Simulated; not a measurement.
## NaF (model cell, started as zinc blende): phonons and vibrational spectra

How does NaF (model cell, started as zinc blende) vibrate, and is this structure a minimum?

Main program and level: unnamed code; DFT PBEsol, scalar-relativistic, plane waves, PAW; PAW set soft_1.

Most raw output is cut from this account.

The structure was built from a prototype and need not be the compound's stable phase.

## (1) The starting structure

Symmetry: F-43m, No. 216, cubic system. The conventional cell has a = 5.101 Å, b = 5.101 Å, c = 5.101 Å, α = 90.00°, β = 90.00°, γ = 90.00°. Na has 4 F at 2.21 Å nearest. F has 4 Na at 2.21 Å nearest. Farther neighbours and most contacts between anions are not listed.

Coordinates:

```cif
data_structure
_symmetry_space_group_name_H-M 'P 1'
_symmetry_Int_Tables_number 1
_cell_length_a 3.6073
_cell_length_b 3.6073
_cell_length_c 3.6073
_cell_angle_alpha 60.000
_cell_angle_beta 60.000
_cell_angle_gamma 60.000
_cell_volume 33.19
loop_
_atom_site_label
_atom_site_type_symbol
_atom_site_fract_x
_atom_site_fract_y
_atom_site_fract_z
_atom_site_occupancy
Na1 Na 0.00000 0.00000 0.00000 1
F2 F 0.25000 0.25000 0.25000 1
```

## (2) Relaxation

Harmonic phonons are second derivatives at a point where the forces vanish, and they are wanted at zero stress, so atoms and cell are relaxed first.

Contents of input.yaml:

```yaml
crystal:
  lattice:
    - [0.0, 2.55073, 2.55073]
    - [2.55073, 0.0, 2.55073]
    - [2.55073, 2.55073, 0.0]
  atoms:
    - { symbol: Na, position: [0.0, 0.0, 0.0] }
    - { symbol: F, position: [0.25, 0.25, 0.25] }
kpoints:
  mp_grid: { grid: [8, 8, 8] }
hamiltonian:
  xc: pbesol
  pseudopotentials: { kind: paw, paw: { folder: soft_1 }, xc_functional: pbe }
scf:
  occupations: { method: gaussian, width: 0.02 }
output:
  forces: true
  stress: true
  eigenvalues: true
relax:
  adjacent_minimum: "off"
  f_tol: 0.005
  max_steps: 80
  cell: { stress_tol: 0.05 }
```

Command:

```bash
> dft run input.yaml --threads 4 --pin off --max-ram 10240MiB --backend cpu --events-out ev --progress --plain --runs-dir out
```

It took 2.1 s on 4 threads of Intel Xeon Platinum 8488C (Sapphire Rapids), shared host; peak memory 0.44 GiB; 6.5 s of CPU time.

Step by step:

```tsv
step	energy less that of the first step (eV)	largest force component (eV/Å)	pressure (GPa)	volume (Å³)
1	0.0000	0.0000	-0.22	33.19
2	-0.0002	0.0000	-0.14	33.12
3	-0.0004	0.0000	0.00	32.99
4*	-0.0002	0.0000	-0.02	32.99
```

Relaxation steps marked * repeat the geometry before them on a plane-wave basis chosen anew for their cell, so energy and pressure can jump there.

The run keeps the 24 symmetry operations that it works with, so distortions that break them were not tested.

```tsv
conventional cell, symmetrised	before	after	change
a (Å)	5.101	5.091	-0.2 %
b (Å)	5.101	5.091	-0.2 %
c (Å)	5.101	5.091	-0.2 %
volume (Å³/atom)	16.60	16.50	-0.6 %
```

The relaxed structure:

```cif
data_structure
_symmetry_space_group_name_H-M 'P 1'
_symmetry_Int_Tables_number 1
_cell_length_a 3.6001
_cell_length_b 3.6001
_cell_length_c 3.6001
_cell_angle_alpha 60.000
_cell_angle_beta 60.000
_cell_angle_gamma 60.000
_cell_volume 32.99
loop_
_atom_site_label
_atom_site_type_symbol
_atom_site_fract_x
_atom_site_fract_y
_atom_site_fract_z
_atom_site_occupancy
Na1 Na 0.00000 0.00000 0.00000 1
F2 F 0.25000 0.25000 0.25000 1
```

Numbers from this step:

```yaml
pressure: -0.01683 GPa
gap_on_the_k_mesh: 5.530 eV
volume_per_atom: 16.50 Å³
direct_gap_on_mesh: 5.530 eV
```

In this step the volume went from 16.60 to 16.50 Å³/atom.

## (3) Relaxing to small forces for the phonons

Phonons need a cell at rest on their own settings, so the relaxation is repeated with tight tolerances on forces and stress on the k mesh and occupations of the first response run.

input.yaml, the sections that differ from step 2:

```yaml
crystal:
  lattice:
    - [0.0, 2.5456681694, 2.5456681694]
    - [2.5456681694, 0.0, 2.5456681694]
    - [2.5456681694, 2.5456681694, 0.0]
  atoms:
    - { symbol: Na, position: [0.0, 0.0, 0.0] }
    - { symbol: F, position: [0.25, 0.25, 0.25] }
scf:
  occupations: { method: fixed }
relax:
  adjacent_minimum: "off"
  f_tol: 0.001
  max_steps: 60
  cell: { stress_tol: 0.01 }
# kpoints, hamiltonian, output: as in step 2
```

Run time: 1.9 s. Hardware: 4 threads; peak memory 0.43 GiB; 6.2 s of CPU time.

Little changed from the start: no atom moved by 0.005 Å and no cell edge by 0.1 %.

Numbers from this step:

```
pressure           : 1.79e-4 GPa
gap on the k-mesh  : 5.532 eV
volume per atom    : 16.49 Å³
direct gap on mesh : 5.532 eV
```

The forces vanish by symmetry and the pressure is 0.000 GPa, within the tolerances set. The cell now holds 16.49 Å³/atom.

## (4) Modes at Γ

The zone centre comes first: it holds the modes that light can see, as far as symmetry allows. The response to a homogeneous field gives the Born charges and the dielectric tensor, and its change with displacement the Raman tensors.

input.yaml, the sections that differ from step 3:

```yaml
crystal:
  lattice:
    - [0.0, 2.545237143, 2.545237143]
    - [2.545237143, 0.0, 2.545237143]
    - [2.545237143, 2.545237143, 0.0]
  atoms:
    - { symbol: Na, position: [0.0, 0.0, 0.0] }
    - { symbol: F, position: [0.25, 0.25, 0.25] }
output:
  eigenvalues: true
phonons:
  method: dfpt
  dielectric: true
  rigid_motions: translations
  raman: true
# kpoints, hamiltonian, scf: as in step 3
# relax: removed
```

Wall time 26 s (4 threads); peak memory 0.7 GiB.

This step gave:

* sum-rule residual before enforcement: 5.18e-4 eV/Å²
* miss of the charge sum rule: 4.36e-5 e
* point group: -43m
* highest optical mode at the zone centre (no LO-TO term): 278.5 cm⁻¹
* lowest optical zone-centre mode: 278.5 cm⁻¹
* mean high-frequency dielectric constant: 1.713
* largest Born charge (third of the trace): 0.9729 e
* mean static dielectric constant: 3.463
* top of the zone-centre spectrum with the field: 396.1 cm⁻¹

Without the LO-TO term. Patterns of degenerate modes are one choice out of their space. The modes at Γ (shares of kinetic energy by element, %):

```tsv
mode	frequency (cm⁻¹)	symmetry	Na %	F %
1	0.0	acoustic	55	45
2	0.0	acoustic	55	45
3	0.0	acoustic	55	45
4	278.5	T2	45	55
5	278.5	T2	45	55
6	278.5	T2	45	55
```

Displacements in mode 6 (278.5 cm⁻¹), the largest set to 1:
```
Na1  0.00  0.57 -0.83
F2   0.00 -0.69  1.00
```

Optical modes at the zone centre, without and with the macroscopic field of the longitudinal modes; each column is sorted by frequency, so a row need not hold one and the same mode. Modes with and without the field, by row:

```tsv
rank among optical modes	no field (cm⁻¹)	q along (1, 0, 0) (cm⁻¹)
1	278.5	278.5
2	278.5	278.5
3	278.5	396.1
```

Born charge (rows field, columns displacement) (e), principal values of the symmetric part by kind of site:

```tsv
atom	atoms with these values	low	middle	high	mean
Na1	1	0.9729	0.9729	0.9729	0.9729
F2	1	-0.9729	-0.9729	-0.9729	-0.9729
```

In full for Na1:

```
0.9729 0.0000 0.0000
0.0000 0.9729 0.0000
0.0000 0.0000 0.9729
```

High-frequency dielectric tensor:

```
1.71 0.00 0.00
0.00 1.71 0.00
0.00 0.00 1.71
```

Static dielectric tensor (ions relaxed, fixed cell):

```
3.46 0.00 0.00
0.00 3.46 0.00
0.00 0.00 3.46
```

Transverse modes. Lines of the infrared spectrum (strongest = 100):

```tsv
position (cm⁻¹)	label	relative intensity
278	T2	100
```

Activity x (w_L - w)^4 (n + 1)/w, 532 nm, 300 K; modes without the macroscopic field alone. Raman lines, with heights relative to the strongest:

```tsv
position (cm⁻¹)	label	relative intensity
278	T2	100
```

Static second-order susceptibility (pm/V), twice the coefficient d of second-harmonic generation. Second order susceptibility, by row:

```tsv
field along	xx	yy	zz	yz	xz	xy
x	0	0	0	-0.74	0	0
y	0	0	0	0	-0.74	0
z	0	0	0	0	0	-0.74
```

Before it was imposed, the acoustic sum rule was missed by 5.2e-4 eV/Å² and the charge sum rule by 4.4e-5 e. Small misses are needed for a sound result but don't prove that mesh and cutoff are converged. The lowest optical mode is real, 279 cm⁻¹.

## (5) Phonons on a q mesh

Stability and thermal properties need the whole zone. Linear response on a 4×4×4 q mesh gives force constants as far as a supercell of that size would, and the tensors from the zone-centre run are typed in so that the long-range dipole term is interpolated apart.

input.yaml, the sections that differ from step 4:

```yaml
phonons:
  method: dfpt
  qmesh: [4, 4, 4]
  temperatures: { t_max: 1000, t_step: 50 }
  qpath:
    path:
      - [[0.0, 0.0, 0.0], [-0.5, -0.5, 0.0], [-0.375, -0.375, 0.25]]
      - [[-0.375, 0.0, 0.375], [0.0, 0.0, 0.0], [0.0, 0.0, 0.5], [-0.5, -0.25, 0.25], [-0.5, -0.5, 0.0]]
    npoints: 10
  non_analytic_term:
    high_frequency_dielectric_tensor: [[1.7126, 0.0, 0.0], [0.0, 1.7126, 0.0], [0.0, 0.0, 1.7126]]
    born_effective_charges:
      - { species: Na, tensor: [[0.9729, 0.0, 0.0], [0.0, 0.9729, 0.0], [0.0, 0.0, 0.9729]] }
      - { species: F, tensor: [[-0.9729, 0.0, 0.0], [0.0, -0.9729, 0.0], [0.0, 0.0, -0.9729]] }
    source: "zone-centre run at this cell"
# crystal, kpoints, hamiltonian, scf, output: as in step 4
```

Wall time 39 s (4 threads); peak memory 0.84 GiB.

Numbers from this step:

| Item | Value |
| --- | --- |
| sum-rule residual before enforcement | 5.21e-4 eV/Å² |
| lowest frequency on the path | 0 cm⁻¹ |
| highest frequency on the path or at a solved wavevector | 396.1 cm⁻¹ |
| mean frequency | 214.5 cm⁻¹ |
| Debye temperature (second moment) | 433 K |
| logarithmic mean frequency | 188.4 cm⁻¹ |
| lowest mode on the q mesh (acoustic modes at Γ apart) | 44.44 cm⁻¹ |
| zero-point energy per atom | 39.89 meV |
| heat capacity at 300 K | 22.56 J/(mol atoms K) |
| vibrational entropy at 300 K | 28.71 J/(mol atoms K) |

Frequencies (cm⁻¹) solved at each irreducible wavevector; negative means imaginary. Frequencies by wavevector, by row:

```tsv
q in reciprocal lattice units	star	mode 1	mode 2	mode 3	mode 4	mode 5	mode 6
0 0 0	1	0	0	0	278.5	278.5	278.5
0 0 0.25	8	44.4	44.4	150.8	279.2	279.2	366.1
0 0 -0.5	4	63	63	271.3	279.8	279.8	288.1
0 0.25 0.25	6	81	81	137.4	281.2	281.2	363.9
0 0.25 -0.5	24	95.7	142.8	221.7	280.8	284.6	299.9
0 0.25 -0.25	12	67.4	151.8	188.4	278.9	288	318.2
0 -0.5 -0.5	3	120	120	262.2	276.5	281.7	281.7
0.25 -0.5 -0.25	6	154	161.8	232.5	253.2	284.6	288.3
```

Interpolated from a 4×4×4 q mesh, with the LO-TO term (at Γ the limit along the path; where Γ stands inside the path, tables give the limit on arrival). Phonon branches along the path, in cm⁻¹:

```tsv
point	branch 1	branch 2	branch 3	branch 4	branch 5	branch 6
Γ	0	0	0	278	278	396
halfway	81	81	137	281	281	364
X	120	120	262	276	282	282
halfway	116	142	255	269	282	286
U	104	180	238	261	281	290
jump to K	104	180	238	261	281	290
halfway	47	114	151	279	284	352
Γ	0	0	0	278	278	396
halfway	44	44	151	279	279	366
L	63	63	271	280	280	288
halfway	93	137	251	274	281	288
W	154	162	232	253	285	288
halfway	136	139	249	264	284	287
X	120	120	262	276	282	282
```

Tetrahedra on a 24×24×24 mesh, mean over bins of 5 cm-1. Interpolated from a 4×4×4 q mesh. Table of phonon density of states by wavenumber; read off at these points:

```tsv
wavenumber (cm⁻¹)	phonon density of states (1/cm⁻¹/cell)
2	2.0e-5
18	0.00116
28	0.00259
42	0.00567
58	0.0111
72	0.0186
82	0.0194
98	0.0204
112	0.0213
128	0.0165
138	0.0142
152	0.0127
168	0.0140
178	0.00921
192	0.00622
208	0.00826
222	0.0121
232	0.0211
248	0.00707
262	0.0112
272	0.0142
282	0.221
288	0.0682
302	0.0103
318	0.00821
328	0.00746
342	0.00647
358	0.00542
372	0.00418
382	0.00312
398	4.0e-5
```

The partial phonon density of states has structure finer than the step of the table below, so its rows give means over 20 cm⁻¹, whole bins alone (the curve runs from -10 to 416 cm⁻¹). Peaks (cm⁻¹: height): F 282.4: 0.102; Na 105.3: 0.0134, 231.4: 0.0133, 282.4: 0.0816.

Phonopy on the run's constants, 19x19x19 mesh, Gaussian sigma 3.0 cm-1. Interpolated from a 4×4×4 q mesh. Table of partial phonon density of states by wavenumber; means over each step; values in 1/cm⁻¹/cell:

```tsv
wavenumber (cm⁻¹)	F	Na
0	6.4e-5	7.6e-5
20	7.3e-4	8.9e-4
40	0.00238	0.00289
60	0.00601	0.00734
80	0.00853	0.0105
100	0.00917	0.0115
120	0.00833	0.0107
140	0.00606	0.00801
160	0.00558	0.00741
180	0.00385	0.00508
200	0.00306	0.00411
220	0.00431	0.00771
240	0.00316	0.00902
260	0.00574	0.00400
280	0.0577	0.0437
300	0.0120	0.00693
320	0.00470	0.00321
340	0.00376	0.00285
360	0.00292	0.00233
380	0.00185	0.00152
400	2.5e-4	2.1e-4
```

Second derivatives of the energy by pair, one row for each kind of neighbour of each atom listed. Each entry sums the pair over the periodic images of the supercell that the q mesh stands for, and in a polar crystal it holds the long-range dipole part too. Force constants by pair, by row:

```tsv
atom	neighbour	distance (Å)	third of the trace (eV/Å²)	along the pair's line (eV/Å²)
Na1	itself	0	4.201	–
Na1	F	2.204	-0.9804	-2.037
Na1	Na	3.6	-0.0368	-0.4405
Na1	F	4.221	0.0127	0.2268
Na1	Na	5.09	-0.0096	-0.1198
Na1	F	5.547	0.0235	0.1254
Na1	Na	6.235	-0.0173	-0.0806
Na1	F	6.613	0.0136	0.0576
Na1	F	6.613	0.0104	0.0558
F2	itself	0	4.083	–
F2	Na	2.204	-0.9804	-2.037
F2	F	3.6	-0.0302	-0.3944
F2	Na	4.221	0.0127	0.2268
F2	F	5.09	-0.0082	-0.1118
F2	Na	5.547	0.0235	0.1254
F2	F	6.235	-0.015	-0.077
F2	Na	6.613	0.0136	0.0576
F2	Na	6.613	0.0104	0.0558
```

Harmonic thermodynamic functions per atom, from the density of states. Interpolated from a 4×4×4 q mesh. Thermodynamic functions, by row:

```tsv
T (K)	F_vib (meV/atom)	S (J/mol-atom/K)	C_V (J/mol-atom/K)
0	39.89	0	0
50	39.45	2.689	5.081
100	36.6	8.525	12.43
200	21.58	20.01	20.11
300	-3.88	28.71	22.56
400	-37.22	35.36	23.55
500	-76.72	40.67	24.04
600	-121.2	45.08	24.31
700	-169.9	48.84	24.47
800	-222.3	52.12	24.58
900	-277.8	55.02	24.66
1000	-336.2	57.62	24.71
```

Harmonic mean-square displacement, third of the trace. Interpolated from a 4×4×4 q mesh. Mean square displacements, by row:

```tsv
T (K)	Na1 U_eq (Å²)	F2 U_eq (Å²)
0	0.00501	0.00543
100	0.00981	0.01018
300	0.0254	0.0258
600	0.04994	0.05057
```

Symmetry leaves 8 wavevectors to solve. The lowest mode among them, the acoustic zeros apart, lies at q = (0, 0, 0.25) and is real, 44.4 cm⁻¹.

## (6) Summary of results

```yaml
space_group_after_relaxation_within_0p01_a: F-43m
volume_per_atom: 16.5 Å³
gap_on_the_k_mesh: 5.53 eV
highest_optical_mode_at_the_zone_centre_no_lo_to_term: 279 cm⁻¹
top_of_the_zone_centre_spectrum_with_the_field: 396 cm⁻¹
lowest_optical_zone_centre_mode: 279 cm⁻¹
mean_high_frequency_dielectric_constant: 1.71
mean_static_dielectric_constant: 3.46
largest_born_charge_third_of_the_trace: 0.973 e
lowest_mode_on_the_q_mesh_acoustic_modes_at_gamma_apart: 44.4 cm⁻¹
highest_frequency_on_the_path_or_at_a_solved_wavevector: 396 cm⁻¹
zero_point_energy_per_atom: 39.9 meV
heat_capacity_at_300_k: 22.6 J/(mol atoms K)
vibrational_entropy_at_300_k: 28.7 J/(mol atoms K)
debye_temperature_second_moment: 433 K
imaginary_modes_on_the_4x4x4_q_mesh: none
```

What this shows: The structure is a minimum as far as tested: no mode is imaginary at the 8 irreducible wavevectors of the 4×4×4 mesh, and the softest away from the acoustic zeros lies at 44 cm⁻¹. Without the field, the optical modes at Γ form one degenerate level at 279 cm⁻¹. With the macroscopic field of the longitudinal modes the top of the zone-centre spectrum lies at 396 cm⁻¹, against 279 cm⁻¹ without it. Lattice motion raises the mean dielectric constant from 1.713 to 3.463. The strongest infrared line is at 278 cm⁻¹. Averaged over orientations, the strongest Raman line at 532 nm and 300 K is at 278 cm⁻¹, among the modes without the field; their longitudinal partners can be Raman active too. The program warns that the interpolation holds no quadrupole term, so branches close to Γ can be off in this crystal. The PAW files were made for PBE and serve the other functionals too. The starting cell was built on a prototype and not taken from a measurement, so the phase need not exist. These are harmonic frequencies at zero temperature: anharmonic shifts, linewidths and thermal expansion are left out.

[Logs are printed without paths, hosts, clocks, repeated set-up lines and the standing remarks that a program may print on its own settings, such as how far it seeks lower states.]

[Hosts, paths, dates, database ids (printed as entryN), source tags and the programs' standing remarks are cut or masked in the printed files.]
